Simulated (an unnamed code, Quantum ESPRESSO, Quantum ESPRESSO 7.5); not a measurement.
# STM maps of 1T-GeBr2, 1 layer

Wanted: constant-height and constant-current maps of 1T-GeBr2, 1 layer.

Main program and level: Quantum ESPRESSO 7.5; plane-wave DFT, PBEsol, GBRV ultrasoft pseudopotentials (geometry and cross-check by the unnamed code with PAW datasets; geometry under PBE).

## 1. The starting structure

The cell holds 3 atoms: 2 Br and 1 Ge. Its edges and angles: a = 3.289 Å, b = 3.289 Å, c = 18.803 Å, α = 90.0°, β = 90.0°, γ = 120.0°. It derives from GeBr2. Vacuum lies along c.

This sheet is a model structure: its symmetry is held, and its stability is not tested here.

## 2. Relaxation with the unnamed code

The geometry comes first, from a plane-wave PAW code, so that the later runs on this slab share one structure.

input.yaml reads:

```yaml
crystal:
  lattice:
    - [3.28874, 0.0, 0.0]
    - [-1.64437, 2.8481323864, 0.0]
    - [0.0, 0.0, 18.8030909635]
  atoms:
    - { symbol: Br, position: [0.6666666667, 0.3333333333, 0.4254619634] }
    - { symbol: Ge, position: [0.0, 0.0, 0.5] }
    - { symbol: Br, position: [0.3333333333, 0.6666666667, 0.5745380366] }
kpoints:
  mp_grid: { grid: [12, 12, 1] }
hamiltonian:
  xc: pbe
scf:
  occupations: { method: fermi_dirac, width: 0.05 }
  convergence: { dr2_threshold: 1.0e-08 }
relax:
  f_tol: 0.02
output:
  write_potential: true
  write_density: true
  volumetric_format: npy
```

On the command line:

```console
> dft run input.yaml --threads 4 --pin off --max-ram 8192MiB --backend cpu --events-out ev --progress --plain --runs-dir out
```

Numbers of over 12 decimals in the logs are rounded to 6 here.

The program printed:

```text
Engine: dft, aarch64-unknown-linux-gnu
Pseudopotentials: kind: paw
Pseudopotential: Br, paw, valence charge 7, recommended cutoff 420 eV (normal), Br.paw
Pseudopotential: Ge, paw, valence charge 14, recommended cutoff 420 eV (normal), Ge.paw
Functional definition: PBE
  parameter kappa = 0.804
  parameter beta = 0.066725
  exchange = pbe_x(kappa = kappa, mu = beta*pi^2/3)
  correlation = pbe_c(beta = beta)
Crystal: 3 atoms, lattice volume = 176.124 Å³
Basis set: ecut = 420 eV, 3519 PW (Γ), exchange–correlation on 48×48×256 points (8 copies of the dense FFT grid, shifted against one another)
Bands: 18, of which v1, the nominal top of the filled ones, is band 14 counted from 1 (13 counted from 0)
Symmetry: 12 space group operations
Space group: P-3m1 (ITA 164), of the structure as read, at distance tolerance 5.6e-5 Å
k-points: 19 of 144
Non-local potential: Br, projectors of the file, l = 0: 2, l = 1: 2, l = 2: 2
Non-local potential: Ge, projectors of the file, l = 0: 2, l = 1: 2, l = 2: 3, l = 3: 1
PAW form: soft (Blöchl's): semilocal exchange-correlation on the pseudo side does not see the compensation charge
PAW one-centre angular grid: Br, 110 points (default); XC on 64 Gauss nodes
PAW one-centre angular grid: Ge, 590 points (default); XC on 64 Gauss nodes
Initial density: superposition of atomic densities (neutral atoms: chi_scale 0, normalization atom), corrected by the library's trained network
Initial wavefunctions: pseudopotential atomic-orbital guess
Functional: x = pbe(κ = 0.804, μ = 0.219515), c = pbe(β = 0.066725)
SCF iter   1: F=—  HF=-9858.417295 eV  |F-HF|=—  |Δ(HF+E_count)|=         —  Δρ=2.25e-3  dr2=1.42e-2  ethr=1.77e-3  ⟨swp⟩=10.2  Hψ=2471  notcnv=0
preconditioner: auto → none  [insulator: Δε(μ)=1.073 eV  Ē_g=12.026 eV  σ=0.050 eV  W_gap=1.00  n_scr=12 (ndim 8)  ℏωp=11.8 eV  f_vac=0.656  D(μ)=0.00/eV (n_scr^D=0)  ε∞_Penn≈2.0]
SCF iter   2: F=—  HF=-9858.417935 eV  |F-HF|=—  |Δ(HF+E_count)|=   6.40e-4  Δρ=1.32e-3  dr2=4.31e-3  ethr=5.06e-5  ⟨swp⟩=2.9  Hψ=884  notcnv=0
SCF iter   3: F=—  HF=-9858.418388 eV  |F-HF|=—  |Δ(HF+E_count)|=   4.53e-4  Δρ=6.84e-4  dr2=1.53e-3  ethr=1.54e-5  ⟨swp⟩=2.7  Hψ=559  notcnv=0
SCF iter   4: F=—  HF=-9858.418838 eV  |F-HF|=—  |Δ(HF+E_count)|=   4.50e-4  Δρ=2.28e-4  dr2=7.95e-5  ethr=5.46e-6  ⟨swp⟩=3.3  Hψ=718  notcnv=0
SCF iter   5: F=—  HF=-9858.419014 eV  |F-HF|=—  |Δ(HF+E_count)|=   1.76e-4  Δρ=6.33e-5  dr2=6.41e-6  ethr=2.84e-7  ⟨swp⟩=2.4  Hψ=679  notcnv=0
SCF iter   6: F=—  HF=-9858.419028 eV  |F-HF|=—  |Δ(HF+E_count)|=   1.33e-5  Δρ=8.57e-6  dr2=3.03e-7  ethr=2.29e-8  ⟨swp⟩=3.2  Hψ=734  notcnv=0
SCF iter   7: F=-9858.419028 eV  HF=-9858.419028 eV  |F-HF|=1.46e-9  |Δ(HF+E_count)|=   3.89e-8  Δρ=9.39e-7  dr2=1.59e-9  ethr=3.57e-11  ⟨swp⟩=10.0  Hψ=2853  notcnv=0
SCF 1 converged in 7 iterations: F = -9858.419028 eV  dr2 = 1.59e-9
  greatest PAW one-centre occupation: 0.999 electrons in one spin orbital (limit 2), on the Ge atom at site 1 (counted from 0), in its partial waves of l = 2
relax step   1: F+E_penalty+E_count = -9858.41902773 eV  Δ(F+E_penalty+E_count) = +0.000e0 eV  max|allowed force component| = 5.946e0 eV/Å  Δτ_max = 0.0000 Å  (7 SCF iters, accepted)
Initial density: handed on by an earlier stage of this run
Initial wavefunctions: those handed on with the density
iter 1 solved again at ethr=4.60e-4 eV; its pass at ethr=3.10e-3 eV (dr2=1.29e-1 eV) is discarded
SCF iter   1: F=—  HF=-9860.298689 eV  |F-HF|=—  |Δ(HF+E_count)|=         —  Δρ=4.86e-3  dr2=1.15e-1  ethr=4.60e-4  ⟨swp⟩=1.4  Hψ=2237  notcnv=0
preconditioner: auto → none  [insulator: Δε(μ)=1.932 eV  Ē_g=11.568 eV  σ=0.050 eV  W_gap=1.00  n_scr=12 (ndim 8)  ℏωp=11.9 eV  f_vac=0.634  D(μ)=0.00/eV (n_scr^D=0)  ε∞_Penn≈2.1]
SCF iter   2: F=—  HF=-9860.299321 eV  |F-HF|=—  |Δ(HF+E_count)|=   6.33e-4  Δρ=3.28e-3  dr2=1.09e-1  ethr=4.11e-4  ⟨swp⟩=4.0  Hψ=822  notcnv=0
SCF iter   3: F=—  HF=-9860.274635 eV  |F-HF|=—  |Δ(HF+E_count)|=   2.47e-2  Δρ=1.46e-3  dr2=2.28e-3  ethr=3.88e-4  ⟨swp⟩=3.2  Hψ=553  notcnv=0
SCF iter   4: F=—  HF=-9860.274963 eV  |F-HF|=—  |Δ(HF+E_count)|=   3.28e-4  Δρ=3.06e-4  dr2=8.13e-5  ethr=8.15e-6  ⟨swp⟩=2.6  Hψ=668  notcnv=0
SCF iter   5: F=—  HF=-9860.274966 eV  |F-HF|=—  |Δ(HF+E_count)|=   2.64e-6  Δρ=9.53e-5  dr2=8.20e-6  ethr=2.90e-7  ⟨swp⟩=2.1  Hψ=620  notcnv=0
SCF iter   6: F=—  HF=-9860.274977 eV  |F-HF|=—  |Δ(HF+E_count)|=   1.09e-5  Δρ=1.27e-5  dr2=2.74e-7  ethr=2.93e-8  ⟨swp⟩=2.7  Hψ=599  notcnv=0
SCF iter   7: F=—  HF=-9860.274977 eV  |F-HF|=—  |Δ(HF+E_count)|=   4.06e-8  Δρ=4.31e-6  dr2=3.99e-8  ethr=9.80e-10  ⟨swp⟩=2.2  Hψ=611  notcnv=0
SCF iter   8: F=-9860.274977 eV  HF=-9860.274977 eV  |F-HF|=1.22e-9  |Δ(HF+E_count)|=   1.69e-8  Δρ=1.17e-6  dr2=1.62e-9  ethr=3.57e-11  ⟨swp⟩=10.4  Hψ=2523  notcnv=0
SCF 2 converged in 8 iterations: F = -9860.274977 eV  dr2 = 1.62e-9
relax step   2: F+E_penalty+E_count = -9860.27497683 eV  Δ(F+E_penalty+E_count) = -1.856e0 eV  max|allowed force component| = 3.629e0 eV/Å  Δτ_max = 0.1950 Å  (8 SCF iters, accepted)
iter 1 solved again at ethr=8.83e-4 eV; its pass at ethr=3.10e-3 eV (dr2=2.47e-1 eV) is discarded
SCF iter   1: F=—  HF=-9861.324421 eV  |F-HF|=—  |Δ(HF+E_count)|=         —  Δρ=5.69e-3  dr2=2.04e-1  ethr=8.83e-4  ⟨swp⟩=1.2  Hψ=1907  notcnv=0
preconditioner: auto → none  [insulator: Δε(μ)=1.767 eV  Ē_g=10.923 eV  σ=0.050 eV  W_gap=1.00  n_scr=12 (ndim 8)  ℏωp=11.9 eV  f_vac=0.614  D(μ)=0.00/eV (n_scr^D=0)  ε∞_Penn≈2.2]
SCF iter   2: F=—  HF=-9861.342151 eV  |F-HF|=—  |Δ(HF+E_count)|=   1.77e-2  Δρ=5.11e-3  dr2=3.08e-1  ethr=7.29e-4  ⟨swp⟩=4.3  Hψ=833  notcnv=0
SCF iter   3: F=—  HF=-9861.281251 eV  |F-HF|=—  |Δ(HF+E_count)|=   6.09e-2  Δρ=1.60e-3  dr2=5.79e-3  ethr=7.29e-4  ⟨swp⟩=2.7  Hψ=617  notcnv=0
SCF iter   4: F=—  HF=-9861.280482 eV  |F-HF|=—  |Δ(HF+E_count)|=   7.69e-4  Δρ=2.76e-4  dr2=9.30e-5  ethr=2.07e-5  ⟨swp⟩=2.9  Hψ=654  notcnv=0
SCF iter   5: F=—  HF=-9861.280508 eV  |F-HF|=—  |Δ(HF+E_count)|=   2.60e-5  Δρ=1.06e-4  dr2=1.19e-5  ethr=3.32e-7  ⟨swp⟩=2.0  Hψ=608  notcnv=0
SCF iter   6: F=—  HF=-9861.280516 eV  |F-HF|=—  |Δ(HF+E_count)|=   7.67e-6  Δρ=2.40e-5  dr2=6.27e-7  ethr=4.25e-8  ⟨swp⟩=2.5  Hψ=558  notcnv=0
SCF iter   7: F=—  HF=-9861.280518 eV  |F-HF|=—  |Δ(HF+E_count)|=   2.29e-6  Δρ=3.07e-6  dr2=1.05e-8  ethr=2.24e-9  ⟨swp⟩=2.2  Hψ=510  notcnv=0
SCF iter   8: F=-9861.280518 eV  HF=-9861.280518 eV  |F-HF|=3.27e-10  |Δ(HF+E_count)|=  3.49e-10  Δρ=2.79e-7  dr2=4.33e-10  ethr=3.57e-11  ⟨swp⟩=10.2  Hψ=2471  notcnv=0
SCF 3 converged in 8 iterations: F = -9861.280518 eV  dr2 = 4.33e-10
  Residual-converged pass: ⟨swp⟩=1.1  Hψ=419  notcnv=0  max |occ|·‖R‖ = 6.9e-9 eV (tolerance 1.0e-8 eV)  dr2=4.33e-10  dr2_onsite=5.87e-12  max |Δocc| = 9.9e-19
relax step   3: F+E_penalty+E_count = -9861.28051825 eV  Δ(F+E_penalty+E_count) = -1.006e0 eV  max|allowed force component| = 1.575e0 eV/Å  Δτ_max = 0.1950 Å  (8 SCF iters, accepted)
[...]
relax step   4: F+E_penalty+E_count = -9861.55671719 eV  Δ(F+E_penalty+E_count) = -2.762e-1 eV  max|allowed force component| = 7.338e-2 eV/Å  Δτ_max = 0.1950 Å  (8 SCF iters, accepted)
SCF iter   1: F=—  HF=-9861.557690 eV  |F-HF|=—  |Δ(HF+E_count)|=         —  Δρ=4.01e-4  dr2=1.27e-3  ethr=4.02e-5  ⟨swp⟩=3.0  Hψ=923  notcnv=0
preconditioner: auto → none  [insulator: Δε(μ)=1.463 eV  Ē_g=10.163 eV  σ=0.050 eV  W_gap=1.00  n_scr=12 (ndim 8)  ℏωp=11.9 eV  f_vac=0.598  D(μ)=0.00/eV (n_scr^D=0)  ε∞_Penn≈2.4]
SCF iter   2: F=—  HF=-9861.558011 eV  |F-HF|=—  |Δ(HF+E_count)|=   3.21e-4  Δρ=4.98e-4  dr2=3.26e-3  ethr=4.54e-6  ⟨swp⟩=2.0  Hψ=627  notcnv=0  recentre
SCF iter   3: F=—  HF=-9861.557450 eV  |F-HF|=—  |Δ(HF+E_count)|=   5.60e-4  Δρ=1.27e-4  dr2=3.83e-5  ethr=4.54e-6  ⟨swp⟩=2.0  Hψ=439  notcnv=0
SCF iter   4: F=—  HF=-9861.557458 eV  |F-HF|=—  |Δ(HF+E_count)|=   8.02e-6  Δρ=2.34e-5  dr2=8.40e-7  ethr=1.37e-7  ⟨swp⟩=2.0  Hψ=499  notcnv=0
SCF iter   5: F=—  HF=-9861.557459 eV  |F-HF|=—  |Δ(HF+E_count)|=   8.61e-7  Δρ=7.98e-6  dr2=5.47e-8  ethr=3.00e-9  ⟨swp⟩=2.0  Hψ=608  notcnv=0
SCF iter   6: F=-9861.557459 eV  HF=-9861.557459 eV  |F-HF|=1.56e-9  |Δ(HF+E_count)|=   1.28e-8  Δρ=2.68e-6  dr2=6.77e-9  ethr=3.57e-11  ⟨swp⟩=10.7  Hψ=2585  notcnv=0
SCF 5 converged in 6 iterations: F = -9861.557459 eV  dr2 = 6.77e-9
relax step   5: F+E_penalty+E_count = -9861.55745914 eV  Δ(F+E_penalty+E_count) = -7.419e-4 eV  max|allowed force component| = 9.275e-3 eV/Å  Δτ_max = 0.0115 Å  (6 SCF iters, accepted)
NSCF: frozen V_eff on 19 k-points
the band table was solved once a step of the walk had ended and its energy, with any forces and stress, was formed, with the checks that follow a solve (2343 applications of the Hamiltonian). They found nothing against the state; the energy, forces and stress were not computed again (output.eigenvalues in the input reference)
WARN: The output density's exchange-correlation potential varies sharply where the density is thin. Do not read a vacuum level from v_tot or v_xc, or from such a field of the output density. On a cell that repeats whose density bears no net charge and no dipole along the vacuum's axis use v_es (v_loc + v_h of the components); under efield.dipole_correction with no amplitude use v_es + v_field, which holds any externa [...]
SCF converged after 6 iterations
Free energy (F): -9861.557459 eV
Harris-Foulkes:  -9861.557459 eV  (|F-HF|=1.56e-9)
Internal energy: -9861.557459 eV  (E = F + TS)
E sigma→0 (E₀):  -9861.557459 eV
Entropy (-TS):   -0.000000 eV (-0.000 meV/atom)
Fermi energy:    -0.060230 eV
--- Per-component energies (eV) ---
  E_band       = -374.130475
  E_kinetic    = 380.792293
  E_local      = -15254.277662  (includes V_loc(G=0)·N_el)
  E_nonlocal   = 554.108740
  E_hartree    = 7270.685232
  E_xc         = -605.711689
  E_vxc        = -273.069034  (∫ρ·V_xc dr)
  E_paw        = -6506.320299  (= ΣΔE_a)
  E_vpaw       = -323.054595  (= ΣTr[D̂ρ^β])
  E_aug_tail   = 0.000407  (compensation charges beyond the density's cutoff)
  E_ewald      = 4299.165519
  E_smearing   = -0.000000  (= −TS)
  E_closure    = -0.000000  (closes the sum)
  Σ components = -9861.557459   (vs F -9861.557459, Δ=0.00e0)
--- Forces (eV/Å), atoms counted from 1 ---
  atom   1  Br     0.00000000    -0.00000000    -0.00927547
  atom   2  Ge    -0.00000000     0.00000000     0.00000000
  atom   3  Br    -0.00000000     0.00000000     0.00927547
  max |Σ_I F_I| component: 1.73e-18 eV/Å
--- Band table (eV; the first three rows and the last of 19) ---
  k-point 0: bands = [... 10 lower, -0.9339, -0.9339, -0.8532, -0.8532, 3.1507, 4.4346, 4.5494, 4.5494]
  k-point 1: bands = [... 10 lower, -1.4426, -1.1069, -0.9117, -0.8636, 3.4512, 3.8279, 4.4964, 4.6236]
  k-point 2: bands = [... 10 lower, -2.5883, -1.4748, -1.1279, -0.8598, 2.5517, 3.9734, 4.3094, 4.9286]
  k-point 18: bands = [... 10 lower, -5.3552, -3.7467, -3.7467, -2.2974, 1.1459, 1.1459, 3.3764, 8.4350]
--- Relaxed structure (5 steps of the walk, 5 accepted, 0 SCFs on fresh bases) ---
  F+E_penalty+E_count = -9861.55745914 eV   max|allowed force component| = 9.275e-3 eV/Å
  atoms:
    - { symbol: Br, position: [0.666667, 0.333333, 0.394962] }
    - { symbol: Ge, position: [0, 0, 0.5] }
    - { symbol: Br, position: [0.333333, 0.666667, 0.605038] }
```

It took 3.5 s on 4 threads of Arm Neoverse V2, shared host; peak memory 0.48 GiB; 13 s of CPU time.

The steps of the relaxation:

| step | energy less that of the first step (eV) | largest force component (eV/Å) |
| --- | --- | --- |
| 1 | 0.0000 | 5.9464 |
| 2 | -1.8559 | 3.6291 |
| 3 | -2.8615 | 1.5749 |
| 4 | -3.1377 | 0.0734 |
| 5 | -3.1384 | 0.0093 |

The atoms that moved most (Å):

| atom | dx | dy | dz | length |
| --- | --- | --- | --- | --- |
| Br1 | 0.000 | 0.000 | -0.573 | 0.573 |
| Br3 | 0.000 | 0.000 | 0.573 | 0.573 |

The relaxed structure:

```cif
data_structure
_symmetry_space_group_name_H-M 'P 1'
_symmetry_Int_Tables_number 1
_cell_length_a 3.2887
_cell_length_b 3.2887
_cell_length_c 18.8031
_cell_angle_alpha 90.000
_cell_angle_beta 90.000
_cell_angle_gamma 120.000
_cell_volume 176.12
loop_
_atom_site_label
_atom_site_type_symbol
_atom_site_fract_x
_atom_site_fract_y
_atom_site_fract_z
_atom_site_occupancy
Br1 Br 0.66667 0.33333 0.39496 1
Ge2 Ge 0.00000 0.00000 0.50000 1
Br3 Br 0.33333 0.66667 0.60504 1
```

The relaxation lowers the energy by 1046 meV an atom.

Numbers from this step:

```
free energy         : -9861.5575 eV
Fermi energy        : -0.06023 eV
gap by band count   : 1.472 eV
symmetry operations : 12
```

(Part 1 of 4 ends here.)

[Logs are printed without paths, hosts, clocks, repeated set-up lines and the standing remarks that a program may print on its own settings, such as how far it seeks lower states.]

[Hosts, paths, dates, database ids (printed as entryN), source tags and the programs' standing remarks are cut or masked in the printed files.]

[Maps of the electrostatic potential energy from the unnamed code leave out the sawtooth potential of an applied field or a dipole correction, so their vacuum need not be flat; planar profiles and work functions include it.]
